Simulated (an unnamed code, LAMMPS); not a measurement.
# Amorphous Si (127 atoms) in motion, part 2 of 3

Wanted: a short trajectory of amorphous Si (127 atoms) with its pair distributions.

unnamed code; Kohn-Sham DFT, PBE, PAW (set soft_2), plane waves.

The cell: 127 Si. The quench rate of 10 K/ps is orders of magnitude faster than experiment. The network of bonds at the start is that of the classical potential that made the cell. Sampling is at Γ alone, for a cell whose shortest periodic width is 14 Å.

So far. Step 3 (Single point at the start): Neighbours are counted within 2.88 Å (Si-Si).

## (4) Dynamics started at 600 K

Without a thermostat the total energy must stay constant, which tests forces and time step. The time step is 2.0 fs.

The input, input.yaml:

```yaml
crystal:
  lattice:
    - [13.7871, 0.0, 0.0]
    - [0.0, 13.7871, 0.0]
    - [0.0, 0.0, 13.7871]
  atoms:
    [... the 127 atom lines of step 3 ...]
kpoints:
  mp_grid: { grid: [1, 1, 1] }
hamiltonian:
  xc: pbe
scf:
  occupations: { method: fermi_dirac, width: 0.025 }
output:
  forces: true
  stress: true
md:
  timestep: 2.0
  n_steps: 88
  ensemble: nve
  temperature: 600
  initial_velocities: maxwell_boltzmann
  seed: 2431
```

On the command line:

```console
dft run input.yaml --threads 4 --pin off --max-ram 8192MiB --backend cpu --events-out ev --progress --plain --runs-dir out
```

Numbers of over 12 decimals in the logs are rounded to 6 here.

The program printed:

```text
Warning: md: disabling space-group detection — thermal motion breaks the input geometry's symmetry, so no spatial operation reduces the k-mesh or symmetrises the density; time reversal is kept, so that k and −k are solved as one point where they differ and the mesh holds both, and exact exchange and, on two spinor components, a DFT+U term hold to it where the run has them: [...]
Warning: output.stress: scf.convergence.dr2_threshold = 1e-7 eV (the SCF's general default) is looser than the 1.08e-8 eV advised for a printed stress (1e-10 eV for each atom of the cell: 127, of which 108 are counted). What an SCF threshold leaves in a stress goes as its square root, and in the free energy as the threshold itself, and one threshold admits the most on a small cell: [...]
[...]
Crystal: 127 atoms, lattice volume = 2620.709 Å³
Basis set: ecut = 420 eV, 51219 PW (Γ), exchange–correlation on 192×192×192 points (8 copies of the dense FFT grid, shifted against one another)
Bands: 381, of which v1, the nominal top of the filled ones, is band 254 counted from 1 (253 counted from 0)
Symmetry: 1 space group operations
k-points: 1
[...]
SCF iter   1: F=—  HF=-80716.277261 eV  |F-HF|=—  |Δ(HF+E_count)|=         —  Δρ=3.30e-3  dr2=1.02e0  ethr=1.77e-3  ⟨swp⟩=6.0  Hψ=1768  notcnv=0  defer=60
[...]
SCF iter   9: F=-80716.148424 eV  HF=-80716.148424 eV  |F-HF|=1.22e-8  |Δ(HF+E_count)|=   4.82e-7  Δρ=7.88e-7  dr2=5.31e-8  ethr=1.97e-11  ⟨swp⟩=4.0  Hψ=1150  notcnv=0
SCF 1 converged in 9 iterations: F = -80716.148424 eV  dr2 = 5.31e-8
[...]
md step     0: t =     0.00 fs  T =   600.0 K  F+E_penalty+E_count = -80716.14842356 eV  E_kin = 9.772056 eV  conserved = -80706.37636764 eV  P_inst = -0.1986 GPa  (9 SCF iters)
[... from here on, the SCF cycles and remarks between the steps are left out ...]
md step     1: t =     2.00 fs  T =   600.2 K  F+E_penalty+E_count = -80716.15153424 eV  E_kin = 9.775697 eV  conserved = -80706.37583740 eV  P_inst = -0.1726 GPa  (8 SCF iters)
md step     2: t =     4.00 fs  T =   590.8 K  F+E_penalty+E_count = -80715.99675302 eV  E_kin = 9.622323 eV  conserved = -80706.37442995 eV  P_inst = -0.1322 GPa  (8 SCF iters)
md step     3: t =     6.00 fs  T =   573.0 K  F+E_penalty+E_count = -80715.70544800 eV  E_kin = 9.333097 eV  conserved = -80706.37235136 eV  P_inst = -0.0800 GPa  (8 SCF iters)
md step     4: t =     8.00 fs  T =   548.9 K  F+E_penalty+E_count = -80715.31011434 eV  E_kin = 8.940268 eV  conserved = -80706.36984638 eV  P_inst = -0.0195 GPa  (8 SCF iters)
md step     5: t =    10.00 fs  T =   520.9 K  F+E_penalty+E_count = -80714.85046396 eV  E_kin = 8.483292 eV  conserved = -80706.36717227 eV  P_inst = 0.0450 GPa  (4 SCF iters)
md step     6: t =    12.00 fs  T =   491.5 K  F+E_penalty+E_count = -80714.36914327 eV  E_kin = 8.004550 eV  conserved = -80706.36459294 eV  P_inst = 0.1092 GPa  (3 SCF iters)
md step     7: t =    14.00 fs  T =   463.3 K  F+E_penalty+E_count = -80713.90749896 eV  E_kin = 7.545151 eV  conserved = -80706.36234823 eV  P_inst = 0.1685 GPa  (3 SCF iters)
md step     8: t =    16.00 fs  T =   438.5 K  F+E_penalty+E_count = -80713.50181458 eV  E_kin = 7.141202 eV  conserved = -80706.36061237 eV  P_inst = 0.2191 GPa  (3 SCF iters)
md step     9: t =    18.00 fs  T =   418.8 K  F+E_penalty+E_count = -80713.18039358 eV  E_kin = 6.820904 eV  conserved = -80706.35948974 eV  P_inst = 0.2579 GPa  (3 SCF iters)
md step    10: t =    20.00 fs  T =   405.4 K  F+E_penalty+E_count = -80712.96177240 eV  E_kin = 6.602758 eV  conserved = -80706.35901408 eV  P_inst = 0.2826 GPa  (8 SCF iters)
md step    11: t =    22.00 fs  T =   398.8 K  F+E_penalty+E_count = -80712.85416643 eV  E_kin = 6.495021 eV  conserved = -80706.35914510 eV  P_inst = 0.2919 GPa  (4 SCF iters)
md step    12: t =    24.00 fs  T =   398.9 K  F+E_penalty+E_count = -80712.85603832 eV  E_kin = 6.496252 eV  conserved = -80706.35978622 eV  P_inst = 0.2855 GPa  (3 SCF iters)
md step    13: t =    26.00 fs  T =   405.0 K  F+E_penalty+E_count = -80712.95746501 eV  E_kin = 6.596637 eV  conserved = -80706.36082820 eV  P_inst = 0.2639 GPa  (4 SCF iters)
md step    14: t =    28.00 fs  T =   416.3 K  F+E_penalty+E_count = -80713.14183221 eV  E_kin = 6.779654 eV  conserved = -80706.36217836 eV  P_inst = 0.2285 GPa  (4 SCF iters)
md step    15: t =    30.00 fs  T =   431.2 K  F+E_penalty+E_count = -80713.38739897 eV  E_kin = 7.023634 eV  conserved = -80706.36376504 eV  P_inst = 0.1809 GPa  (4 SCF iters)
md step    16: t =    32.00 fs  T =   448.4 K  F+E_penalty+E_count = -80713.66852489 eV  E_kin = 7.302994 eV  conserved = -80706.36553138 eV  P_inst = 0.1237 GPa  (4 SCF iters)
md step    17: t =    34.00 fs  T =   466.0 K  F+E_penalty+E_count = -80713.95672782 eV  E_kin = 7.589327 eV  conserved = -80706.36740131 eV  P_inst = 0.0596 GPa  (4 SCF iters)
md step    18: t =    36.00 fs  T =   482.2 K  F+E_penalty+E_count = -80714.22206637 eV  E_kin = 7.852826 eV  conserved = -80706.36924078 eV  P_inst = -0.0082 GPa  (4 SCF iters)
md step    19: t =    38.00 fs  T =   495.2 K  F+E_penalty+E_count = -80714.43535755 eV  E_kin = 8.064509 eV  conserved = -80706.37084827 eV  P_inst = -0.0765 GPa  (4 SCF iters)
md step    20: t =    40.00 fs  T =   503.4 K  F+E_penalty+E_count = -80714.57137321 eV  E_kin = 8.199389 eV  conserved = -80706.37198412 eV  P_inst = -0.1422 GPa  (8 SCF iters)
md step    21: t =    42.00 fs  T =   505.9 K  F+E_penalty+E_count = -80714.61256203 eV  E_kin = 8.240133 eV  conserved = -80706.37242933 eV  P_inst = -0.2029 GPa  (4 SCF iters)
md step    22: t =    44.00 fs  T =   502.3 K  F+E_penalty+E_count = -80714.55234356 eV  E_kin = 8.180282 eV  conserved = -80706.37206114 eV  P_inst = -0.2568 GPa  (4 SCF iters)
md step    23: t =    46.00 fs  T =   492.8 K  F+E_penalty+E_count = -80714.39690265 eV  E_kin = 8.025998 eV  conserved = -80706.37090453 eV  P_inst = -0.3034 GPa  (3 SCF iters)
[...]
md step    81: t =   162.00 fs  T =   448.4 K  F+E_penalty+E_count = -80713.66799112 eV  E_kin = 7.303146 eV  conserved = -80706.36484466 eV  P_inst = -0.5433 GPa  (4 SCF iters)
md step    82: t =   164.00 fs  T =   442.9 K  F+E_penalty+E_count = -80713.57707389 eV  E_kin = 7.212677 eV  conserved = -80706.36439721 eV  P_inst = -0.5053 GPa  (3 SCF iters)
md step    83: t =   166.00 fs  T =   438.8 K  F+E_penalty+E_count = -80713.51115941 eV  E_kin = 7.147145 eV  conserved = -80706.36401484 eV  P_inst = -0.4708 GPa  (4 SCF iters)
md step    84: t =   168.00 fs  T =   436.7 K  F+E_penalty+E_count = -80713.47659738 eV  E_kin = 7.112867 eV  conserved = -80706.36373043 eV  P_inst = -0.4412 GPa  (3 SCF iters)
md step    85: t =   170.00 fs  T =   436.8 K  F+E_penalty+E_count = -80713.47799235 eV  E_kin = 7.114411 eV  conserved = -80706.36358177 eV  P_inst = -0.4172 GPa  (3 SCF iters)
md step    86: t =   172.00 fs  T =   439.3 K  F+E_penalty+E_count = -80713.51761475 eV  E_kin = 7.154013 eV  conserved = -80706.36360140 eV  P_inst = -0.3993 GPa  (3 SCF iters)
md step    87: t =   174.00 fs  T =   444.0 K  F+E_penalty+E_count = -80713.59491564 eV  E_kin = 7.231108 eV  conserved = -80706.36380735 eV  P_inst = -0.3874 GPa  (3 SCF iters)
md step    88: t =   176.00 fs  T =   450.8 K  F+E_penalty+E_count = -80713.70627466 eV  E_kin = 7.342074 eV  conserved = -80706.36420099 eV  P_inst = -0.3807 GPa  (7 SCF iters)
NSCF: frozen V_eff on 1 k-points
the band table was solved once a step of the walk had ended and its energy, with any forces and stress, was formed, with the checks that follow a solve (1377 applications of the Hamiltonian). They found nothing against the state; the energy, forces and stress were not computed again (output.eigenvalues in the input reference)
SCF converged after 7 iterations
Free energy (F): -80713.706275 eV
[...]
Internal energy: -80713.692447 eV  (E = F + TS)
E sigma→0 (E₀):  -80713.699361 eV
Entropy (-TS):   -0.013827 eV (-0.109 meV/atom)
Fermi energy:    6.219028 eV
[...]
--- Forces (eV/Å), atoms counted from 1 ---
  atom   1  Si    -0.29935403     0.00707199     0.69359255
  atom   2  Si     0.04730196     0.22976740    -0.08055497
  atom   3  Si     0.00314160    -0.55349630     0.61375849
  atom   4  Si     0.03784188     0.42984953    -0.18065821
  atom   5  Si     0.62764215     0.80181150    -0.53170939
  atom   6  Si     1.05883568     0.01760486    -0.06464853
  atom   7  Si    -0.25833942     0.74064859     0.55546301
  atom   8  Si     0.01351391    -0.18280500    -0.56575374
  atom   9  Si     0.57342105    -1.12145623    -1.03174799
  atom  10  Si     0.28622485    -0.99493442     0.35714504
  atom  11  Si    -0.77029810    -0.28851722     0.63272900
  atom  12  Si    -0.56345857    -0.16499311    -1.12679155
  atom  13  Si    -0.48466865     0.93572736     0.21286727
  atom  14  Si     1.24505602     0.73382016    -0.40456648
[...]
atom 126  Si     0.87320522     1.00492144    -0.62121316
  atom 127  Si    -0.56253165    -0.39740330     1.05367811
  max |Σ_I F_I| component: 3.13e-5 eV/Å
--- Stress (GPa, compression-positive) ---
       -1.431979       0.317598       1.201087
        0.317598       0.189958      -0.728459
        1.201087      -0.728459      -0.804989
  P = ⅓ Tr σ = -0.6823 GPa (-6.823 kbar)
--- Band table (eV) ---
[...]
--- MD trajectory: 88 steps, t = 0.0 → 176.0 fs ---
  final state: T = 450.8 K   F+E_penalty+E_count = -80713.70627466 eV   E_kin = 7.342074 eV
  conserved energy: peak-to-peak 1.735e-2 eV (1.366e-4 eV/atom) over 176.0 fs
```

Run time: 23 min. Hardware: 4 threads of Arm Neoverse V2, shared host; peak memory 3.1 GiB; 88 min of CPU time.

The program notes that the SCF threshold is loose for the stress and it switched symmetry off.

Rows from the run:

```tsv
time (fs)	T (K)	potential (meV/atom)	conserved (meV/atom)
0.0	600	0.0	0.00
12.0	491	14.0	0.09
24.0	399	25.9	0.13
36.0	482	15.2	0.06
46.0	493	13.8	0.04
58.0	402	25.5	0.12
70.0	433	21.5	0.09
82.0	479	15.6	0.07
94.0	468	17.0	0.10
106.0	491	14.0	0.08
118.0	500	12.9	0.07
130.0	461	18.0	0.10
140.0	474	16.2	0.08
152.0	482	15.2	0.07
164.0	443	20.2	0.09
176.0	451	19.2	0.10
```

Mean square displacement from the first frame to the last: Si 0.12 Å².

The mean square displacement, Si by time lag:

```tsv
time lag (fs)	mean square displacement, Si (Å²)
2.0	1.7e-4
4.0	6.6e-4
8.0	0.00259
12.0	0.00568
16.0	0.00976
18.0	0.0121
22.0	0.0173
26.0	0.0229
30.0	0.0287
34.0	0.0346
36.0	0.0375
40.0	0.0430
44.0	0.0482
48.0	0.0530
52.0	0.0575
54.0	0.0596
58.0	0.0635
62.0	0.0672
66.0	0.0708
70.0	0.0744
72.0	0.0762
76.0	0.0800
80.0	0.0839
84.0	0.0880
88.0	0.0923
```

Over the second half of 176 fs the temperature averages 472 K with swings of 19 K r.m.s. The conserved energy stays within 0.14 meV/atom, peak to peak. The atoms reach a mean square displacement of 0.12 Å² at the end; the farthest move is 1.11 Å. The mean temperature of 472 K lies well off the 600 K of the input: without a thermostat, part of the starting kinetic energy flows into potential energy (about half from a start near a minimum). The count of bonds goes from 257 in the first frame to 255 in the last, by one set of cutoffs: 3 pairs passed out of them and 1 came within. The run spans 0.18 ps, too short for its means to be equilibrium values.

## (5) Local order late in the run

The g(r) is a mean over the second half; what follows it is taken at the last frame.

Bonds before and after, by the cutoffs listed below:

```tsv
pair	bonds before	bonds after	mean before (Å)	mean after (Å)	spread before (Å)	spread after (Å)
Si-Si	257	255	2.397	2.400	0.083	0.099
```

Density 2.26 g/cm³, 20.64 Å³ an atom.

Mean of 16 frames. Pair distribution function in bins of 0.2 Å:

```tsv
r (Å)	total
2.10	0.03
2.30	3.28
2.50	2.25
2.70	0.19
2.90	0.03
3.10	0.10
3.30	0.46
3.50	1.11
3.70	1.55
3.90	1.86
4.10	1.67
4.30	1.20
4.50	0.88
4.70	0.77
4.90	0.76
5.10	0.72
5.30	0.79
5.50	0.99
5.70	1.12
5.90	1.09
6.10	1.04
6.30	0.96
6.50	0.89
6.70	0.95
```

Bonds by pair of elements; cutoffs follow the first minimum of g(r), held within bounds set by covalent radii, and pairs that aren't listed don't count as bonded:

```tsv
pair A-B	cutoff (Å)	bonds	mean length (Å)	spread (Å)	shortest (Å)	B about A	A about B
Si-Si	2.93	255	2.4	0.099	2.18	4.02	4.02
```

How many atoms have how many bonded neighbours:

```tsv
element	mean	3	4	5
Si	4.02	1	123	3
```

Bond angles, per cent of each kind in bins of 5°:

```tsv
angle (°)	Si-Si-Si
50–55	0.1
55–60	0.0
60–65	0.3
65–70	0.0
70–75	0.1
75–80	0.1
80–85	1.7
85–90	4.0
90–95	7.0
95–100	11.7
100–105	15.4
105–110	14.8
110–115	13.5
115–120	12.2
120–125	8.7
125–130	5.2
130–135	2.3
135–140	1.7
140–145	0.4
145–150	0.4
150–155	0.1
155–160	0.0
160–165	0.1
165–170	0.1
```

Bond angles (no mean is given where the spread exceeds 20°):

```tsv
angle	count	mean (°)	spread (°)
Si-Si-Si	771	109	13.2
```

Bond length by coordination (bonds to H left out):

```tsv
element	coordination	atoms	mean bond length (Å)
Si	3	1	2.38
Si	4	123	2.40
Si	5	3	2.54
```

Rings of the network by King's shortest-path rule, up to 12 atoms, one path for each pair of neighbours; H, halogens, alkali and alkaline-earth atoms are left out, and the last column divides by all other atoms, bonded or not:

```tsv
ring size (atoms)	rings	per network atom
3	1	0.008
4	3	0.024
5	56	0.441
6	102	0.803
7	67	0.528
8	3	0.024
```

The first maximum of g(r) stands at about 2.4 Å. Counting bonds as in the table, 97 % of Si atoms have 4 bonded neighbours. The Si-Si-Si angle averages 109° with a spread of 13°. Bonds at Si atoms with 4 neighbours average 2.40 Å, against 2.54 Å at those with 5. Rings of 6 atoms are the most common (44 % of those counted); sizes run from 3 to 8.

[end of part 2 of 3]

[Logs are printed without paths, hosts, clocks, repeated set-up lines and the standing remarks that a program may print on its own settings, such as how far it seeks lower states.]

[Hosts, paths, dates, database ids (printed as entryN), source tags and the programs' standing remarks are cut or masked in the printed files.]
